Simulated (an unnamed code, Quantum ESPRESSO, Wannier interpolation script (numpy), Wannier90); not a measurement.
**1T WSeTe monolayer: spin Hall conductivity from Wannier functions**

How well does 1T WSeTe monolayer turn a charge current into a spin current?

Main program and level: unnamed code; PBE, plane waves, spinors with spin–orbit coupling; Wannier interpolation.

Most raw output is cut from this account.

## (1) Starting point

The cell holds 3 atoms: 1 W, 1 Se and 1 Te. Its edges and angles: a = 3.993 Å, b = 3.993 Å, c = 16.350 Å, α = 90.0°, β = 90.0°, γ = 120.0°. own sheet built from covalent radii, 13 A of vacuum; start for a relaxation. Vacuum lies along c.

 

## (2) Coarse relaxation

The built sheet is only a guess, so atoms and in-plane cell are relaxed first, cheaply: no spin–orbit coupling and a coarse mesh. The height of the cell is held.

input.yaml reads:

```yaml
crystal:
  lattice:
    - [3.99252, 0.0, 0.0]
    - [-1.99626, 3.457624, 0.0]
    - [0.0, 0.0, 16.35]
  atoms:
    - { symbol: W, position: [0.0, 0.0, 0.50612414] }
    - { symbol: Se, position: [0.33333333, 0.66666667, 0.59936531] }
    - { symbol: Te, position: [0.66666667, 0.33333333, 0.39451055] }
kpoints:
  mp_grid: { grid: [5, 5, 1] }
scf:
  occupations: { method: fermi_dirac, width: 0.05 }
  max_iter: 100
  lower_state_search: "off"
hamiltonian:
  xc: pbe
  pseudopotentials: { kind: paw, paw: { folder: soft_1 } }
relax:
  adjacent_minimum: "off"
  f_tol: 0.05
  max_steps: 40
  cell: { fix: [c, alpha, beta] }
```

Launch:

```sh
dft run input.yaml --threads 4 --pin off --max-ram 10240MiB --backend cpu --events-out ev --progress --plain --runs-dir out
```

Run time: 8.6 s. Hardware: 4 threads of Intel Xeon Platinum 8375C at 2.90GHz (Ice Lake), shared host; peak memory 0.6 GiB.

Step by step:

```tsv
step	energy less that of the first step (eV)	largest force component (eV/Å)	pressure (GPa)	volume (Å³)
1	0.0000	1.7431	-5.48	225.71
2	-0.6761	0.4991	-1.48	212.10
3	-1.0586	0.5578	-0.82	191.36
4	-1.3321	0.1615	-0.89	171.72
5	-1.3354	0.0613	1.00	157.23
6	-1.3622	0.0404	-0.05	164.98
7	-1.3629	0.0199	-0.04	163.99
8*	-1.3605	0.0189	-0.05	163.99
```

Relaxation steps marked * repeat the geometry before them on a plane-wave basis chosen anew for their cell, so energy and pressure can jump there.

Forces are held to the 6 operations that the run works with; a distortion that breaks them can't arise in this run.

```tsv
cell as run	before	after	change
a (Å)	3.993	3.403	-14.8 %
b (Å)	3.993	3.403	-14.8 %
```

The atoms that moved most (Å, along periodic axes as changes of fractional coordinates times the final cell, across vacuum about the mean position):

```tsv
atom	dx	dy	dz	length
Te3	0.000	0.000	-0.121	0.121
Se2	0.000	0.000	0.108	0.108
W1	0.000	0.000	0.014	0.014
```

Final coordinates:

```
W Se Te
1.0
     3.40318    0.00000    0.00000
    -1.70159    2.94724    0.00000
     0.00000    0.00000   16.35000
W Se Te
1 1 1
Direct
  0.00000 0.00000 0.50696
  0.33333 0.66667 0.60595
  0.66667 0.33333 0.38709
```

## (3) Relaxation

A finer mesh and a tighter force limit carry the relaxation on; a new start also renews the basis for the changed cell.

input.yaml, the sections that differ from step 2:

```yaml
crystal:
  lattice:
    - [3.4031840358, 0.0, 0.0]
    - [-1.7015920179, 2.9472438287, 0.0]
    - [0.0, 0.0, 16.35]
  atoms:
    - { symbol: W, position: [0.0, 0.0, 0.5069600722] }
    - { symbol: Se, position: [0.3333333333, 0.6666666667, 0.6059472356] }
    - { symbol: Te, position: [0.6666666667, 0.3333333333, 0.3870926922] }
kpoints:
  mp_grid: { grid: [8, 8, 1] }
relax:
  adjacent_minimum: "off"
  f_tol: 0.01
  max_steps: 60
  cell: { fix: [c, alpha, beta] }
# scf, hamiltonian: as in step 2
```

Wall time 3.9 s (4 threads); peak memory 0.54 GiB.

The steps of the relaxation:

```tsv
step	energy less that of the first step (eV)	largest force component (eV/Å)	pressure (GPa)	volume (Å³)
1	0.0000	0.1650	0.03	163.99
2	-0.0007	0.1361	-0.04	162.85
3	-0.0013	0.0034	-0.01	163.17
4*	-0.0012	0.0034	-0.01	163.17
```

Relaxation steps marked * repeat the geometry before them on a plane-wave basis chosen anew for their cell, so energy and pressure can jump there.

Forces are held to the 6 operations that the run works with; a distortion that breaks them can't arise in this run.

```tsv
cell as run	before	after	change
a (Å)	3.403	3.395	-0.2 %
b (Å)	3.403	3.395	-0.2 %
```

The atoms that moved most (Å, along periodic axes as changes of fractional coordinates times the final cell, across vacuum about the mean position):

```tsv
atom	dx	dy	dz	length
Se2	0.000	0.000	0.011	0.011
Te3	0.000	0.000	-0.006	0.006
W1	0.000	0.000	-0.005	0.005
```

The relaxed structure:

```xyz
3
Lattice="3.3947 0.0000 0.0000 -1.6973 2.9399 0.0000 0.0000 0.0000 16.3500" Properties=species:S:1:pos:R:3
W     0.0000    0.0000    8.2835
Se    0.0000    1.9599    9.9181
Te    1.6973    0.9800    6.3234
```

The relaxations use PAW potentials, the runs below norm-conserving ones.

## (4) SCF on spinors

A spin Hall current needs spin–orbit coupling here, so the states are spinors from the start. The run fixes the density and the energy scale for the windows of the Wannier step. A path through the zone is solved too, as a test for the model.

input.yaml reads:

```yaml
crystal:
  lattice:
    - [3.3946976073, 0.0, 0.0]
    - [-1.6973488036, 2.9398943661, 0.0]
    - [0.0, 0.0, 16.35]
  atoms:
    - { symbol: W, position: [0.0, 0.0, 0.5066351125] }
    - { symbol: Se, position: [0.3333333333, 0.6666666667, 0.6066138538] }
    - { symbol: Te, position: [0.6666666667, 0.3333333333, 0.3867510337] }
kpoints:
  mp_grid: { grid: [7, 7, 1] }
  band_path:
    path:
      - [0.0, 0.0, 0.0]
      - [0.5, 0.0, 0.0]
      - [0.3333333333, 0.3333333333, 0.0]
      - [0.0, 0.0, 0.0]
    npoints: 15
scf:
  occupations: { method: fermi_dirac, width: 0.05 }
  n_extra_bands: 12
  max_iter: 120
  lower_state_search: "off"
hamiltonian:
  xc: pbe
  pseudopotentials: { kind: nc_fr }
magnetization:
  noncollinear: true
  spin_orbit: true
basis:
  ecutwfc: 940.0
output:
  write_bands: true
  eigenvalues: true
checkpoint:
  write: ck
```

Run time: 39 s. Hardware: 4 threads; peak memory 2.4 GiB.

Read from the output:

- Fermi energy: 3.357 eV

The run, held to time reversal, converged; its Fermi energy lies at 3.36 eV on this program's zero.

The cutoff lies under the one recommended for these potentials, to save time; total energies need not be converged at it.

## (5) Topological invariants

The run restarts from the converged density, follows the filled states over planes of the zone, and reads parities where the symmetry of the state allows it.

input.yaml, the sections that differ from step 4:

```yaml
kpoints:
  mp_grid: { grid: [7, 7, 1] }
checkpoint:
  read: ck
output:
  topological_invariants: true
# crystal, scf, hamiltonian, magnetization, basis: as in step 4
```

Wall time 40 s (4 threads); peak memory 2.9 GiB.

Planes of the zone:

```tsv
normal	place	result
b3	centre	ν = 0
```

The Z₂ index is 0: no edge states are protected by time reversal. But these bands overlap the next ones in energy by 0.08 eV, so the system conducts: the index belongs to the lowest 46 bands, and no quantised response follows.

## (6) The Wannier set

The dense sums are done on a tight-binding model made from this coarse mesh. The frozen window covers the Fermi energy, where the model has to be best; the outer window reaches high to give the trial orbitals states to project on.

Trial orbitals: W 6s, W 5d, Se 4s, Se 4p, Te 5s and Te 5p (28 spinor functions). The windows are counted from the Fermi energy of the run before: outer to 10.1 eV above it, frozen to 3.0 eV.

Changes to input.yaml since step 5:

```diff
@@ -26,3 +26,14 @@
   read: ck
+  post_process_only: true
 output:
-  topological_invariants: true
+  wannier:
+    kmesh: [5, 5, 1]
+    projections:
+      - { species: W, l: s, shell: 6 }
+      - { species: W, l: d, shell: 5 }
+      - { species: Se, l: s, shell: 4 }
+      - { species: Se, l: p, shell: 4 }
+      - { species: Te, l: s, shell: 5 }
+      - { species: Te, l: p, shell: 5 }
+    seedname: w
+    disentanglement: { window: [-11.63, 13.48], frozen_window: [-11.63, 6.36] }
```

The run warns that some states missed the solver's threshold; the test on the path below shows whether that reached the model.

The run wrote the overlaps, projections and energies for the next step.

## (7) Berry-phase sums

The spin Berry curvature peaks sharply where spin–orbit coupling splits states near the Fermi energy, so the sum is repeated on finer meshes, and a temperature smooths the occupation step.

A script picks the subspace from the projections, lowers the spread by a short descent, and takes spin and orbital operators from the orthonormalised projections. Pairs of states closer than 0.02 eV are damped in the spin and orbital sums (the key broadening serves the optics alone). Meshes are rounded to multiples of the Wannier mesh, and the results are averaged over the point group, which imposes its zeros and equalities. The tops of the windows are set anew from the energies on the Wannier mesh. The cell holds 16.4 Å along the normal, vacuum included. Logs give S/cm of that cell; tables and results give the sheet's conductance, and components with a current or field along the normal have no meaning.

berry.in reads:

```
seed = w
model = projections
fermi_energy = 3.35703
temperature = 100
threads = 4
electrons = 18
meshes = 55 55 1  120 120 1  180 180 1
reduce_mesh = true
outer_window = -11.63 13.20
frozen_window = -11.63 6.36
subspace_iterations = 15
spread_steps = 150
start = atomic
broadening = 0.1
plane = -0.5 -0.5 -0.0  1 0 0  0 1 0
plane_points = 61
node_window = 0.2
node_mesh = 14
bands_file = bands.tsv
path = 0 0 0  0.5 0 -0  0.33333333 0.33333333 -0  0 0 0
check_window = 1.5
```

Launch:

```sh
python berry.py berry.in
```

Run time: 7.8 s. Hardware: 4 threads; peak memory 0.15 GiB; 16 s of CPU time.

Counting electrons on the dense mesh moves the Fermi energy by -29 meV from the typed one; the mesh and smearing of the self-consistent run and the miss of the model all enter. All sums of the script use the moved value.

The model follows the run's bands within 1.5 eV of the Fermi energy to 40 meV r.m.s. and 156 meV at worst, inside the 50 and 400 meV that were set as limits.

Wannier model against the run's bands. Electronic bands along the path, in eV, zero at the Fermi level of the self-consistent run; # counts the bands kept:

```tsv
point	#11	#12	#13	#14	#15	#16	#17	#18
Γ	-0.62	-0.62	-0.56	-0.56	0.59	0.59	1.16	1.16
0.53 of the way	-1.61	-1.53	-1.26	-1.23	0.40	0.53	1.19	1.23
M	-2.00	-2.00	-1.02	-1.01	1.09	1.11	1.39	1.40
0.47 of the way	-2.90	-2.88	-0.79	-0.75	0.87	1.06	1.25	1.48
K	-3.67	-3.61	-0.06	0.04	0.40	0.63	0.95	1.01
0.47 of the way	-2.30	-2.18	-0.85	-0.65	-0.03	0.30	1.25	1.41
Γ	-0.62	-0.62	-0.56	-0.56	0.59	0.59	1.16	1.16
```

The same for DFT:

```tsv
point	#11	#12	#13	#14	#15	#16	#17	#18
Γ	-0.62	-0.62	-0.56	-0.56	0.59	0.59	1.16	1.16
M	-2.01	-2.01	-1.05	-1.05	1.20	1.20	1.55	1.55
K	-3.57	-3.52	-0.07	0.02	0.31	0.54	0.83	0.88
Γ	-0.62	-0.62	-0.56	-0.56	0.59	0.59	1.16	1.16
```

On the meshes from coarse to fine the spin Hall component z:xy at 100 K reads -0.175, -0.230 and -0.235 (hbar/e) e²/h. The last step changes it by about 2 %.

T = 100 K, mesh [180, 180, 1]. The spin Hall conductivity, z:xy by shift of the Fermi energy, zero at the neutral filling:

shift of the Fermi energy (eV), spin Hall conductivity, z:xy ((hbar/e) e²/h) and a bar from the least value:
```
    -1.50      -1.60 #####
    -1.40      -1.78 ####
    -1.35      -1.91 ###
    -1.25      -2.27 
    -1.20      -2.13 #
    -1.10      -0.78 ############
    -1.00      -0.47 ###############
    -0.95      -0.47 ###############
    -0.85      -0.48 ###############
    -0.75      -0.97 ###########
    -0.70      -0.73 #############
    -0.60      -0.47 ###############
    -0.55      -0.55 ##############
    -0.45      -0.61 ##############
    -0.35      -0.64 #############
    -0.30      -0.63 #############
    -0.20      -0.57 ##############
    -0.10       0.06 ###################
    -0.05       0.22 ####################
     0.00      -0.23 #################
     0.05      -0.79 ############
     0.10      -0.98 ###########
     0.20      -0.46 ###############
     0.30      -0.35 ################
     0.35      -0.27 ################
     0.45       0.05 ###################
     0.55       0.01 ###################
     0.60      -0.17 #################
     0.70       0.46 ######################
     0.75       0.88 ##########################
     0.85       0.48 #######################
     0.95       0.41 ######################
     1.00       0.20 ####################
     1.10       0.98 ###########################
     1.20       1.38 ##############################
     1.25       0.53 #######################
     1.35      -0.13 ##################
     1.40      -0.23 #################
     1.50       0.34 #####################
```

Sign(Ω) log10(1 + |Ω|/Å²), Ω along z of the filled states over k along [1.0, 0.0, 0.0] and k along [0.0, 1.0, 0.0].

Values, 12 rows by 16 columns, each cell a mean:
```
-0.06 -0.29 -0.56 -1.17 -1.52 -0.84 -0.44 -0.13  0.19  0.30  0.32  1.06  1.57  0.47  0.25  0.15
 0.30  0.08 -0.28 -0.79 -1.16 -1.19 -0.77 -0.20  0.29  0.45  0.33  0.36  0.37  0.11  0.21  0.29
 1.11  0.86  0.48 -0.09 -0.78 -1.16 -0.95 -0.38  0.33  0.74  0.95  1.29  0.99 -0.41  1.08  1.33
 1.46  1.27  1.09  0.80  0.17 -0.45 -0.49 -0.41  0.35  0.92  1.23  1.42  1.39  0.56  0.37  1.07
 0.55  0.95  1.09  1.06  0.65  0.04  0.22  0.19 -0.07  0.56  1.06  1.14  0.93  0.54  0.26  0.29
 0.12  0.23  0.39  0.50  0.48 -0.03 -0.33  0.02 -0.21 -0.21  0.32  0.48  0.37  0.29  0.24  0.15
-0.14 -0.23 -0.29 -0.38 -0.47 -0.32  0.25  0.24 -0.03  0.33  0.02 -0.50 -0.52 -0.41 -0.23 -0.12
-0.30 -0.24 -0.53 -0.92 -1.12 -1.09 -0.55  0.09 -0.23 -0.26 -0.02 -0.64 -1.06 -1.09 -0.95 -0.57
-1.05 -0.30 -0.51 -1.38 -1.46 -1.24 -0.93 -0.35  0.39  0.46  0.45 -0.17 -0.79 -1.09 -1.28 -1.48
-1.34 -1.08  0.39 -0.97 -1.29 -0.97 -0.76 -0.34  0.38  0.96  1.17  0.77  0.10 -0.47 -0.85 -1.08
-0.29 -0.28 -0.13 -0.37 -0.36 -0.33 -0.46 -0.29  0.20  0.78  1.16  1.16  0.78  0.28 -0.07 -0.28
-0.16 -0.27 -0.50 -1.59 -1.04 -0.31 -0.30 -0.20  0.12  0.44  0.85  1.55  1.16  0.56  0.29  0.05
```
Columns: k along [1.0, 0.0, 0.0] from -0.5 to 0.5; rows upwards: k along [0.0, 1.0, 0.0] from -0.5 to 0.5.

## (8) By hand

The log gives -55.6 (ħ/e) × S/cm for a cell 16.35 Å high. A sheet's conductance is that value times the height: -55.6 S/cm × 16.35×10⁻⁸ cm = -0.909×10⁻⁵ S. One quantum is e²/h = 3.874×10⁻⁵ S, so the sheet carries -0.235 (ħ/e) × e²/h, whatever the vacuum.

## (9) Outcome

* spin Hall conductivity z:xy (spin:current,field) at 100 K: -0.235 (hbar/e) e²/h
* Wannier functions: 28, miss along the path 40 meV r.m.s. near the Fermi energy
* direct gap above the lowest 46 bands: open
* Z₂ index of the sheet: 0

**Reading.** The spin Hall conductivity z:xy is -0.235 (hbar/e) e²/h. Within ±1.0 eV this spin Hall component is largest in size, about -0.98, with the Fermi energy shifted by 0.10 eV, and it changes sign in that range; away from zero shift the mesh wasn't checked. The Z₂ index is 0: no edge states are protected by time reversal. But these bands overlap the next ones in energy by 0.08 eV, so the system conducts: the index belongs to the lowest 46 bands, and no quantised response follows. The curvature is concentrated in small spots (up to 505 Å² on the map), which is why the sums need dense meshes. Only the intrinsic part is computed; wherever there are carriers, scattering adds side-jump and skew parts of either sign.

[Logs and program files are shortened in this print: banners, set-up blocks, solver, clock and traceback lines can be left out without a mark of their own.]

[Logs are printed without paths, hosts, clocks, repeated set-up lines and the standing remarks that a program may print on its own settings, such as how far it seeks lower states.]

[Hosts, paths, dates, database ids (printed as entryN), source tags and the programs' standing remarks are cut or masked in the printed files.]

[Where a cell is said to come from a database of computed structures, the database is the Materials Project.]

[Lattice constants of own cells that a recipe calls measured were typed without a cited source.]

[This study's Quantum ESPRESSO runs used version 7.5.]
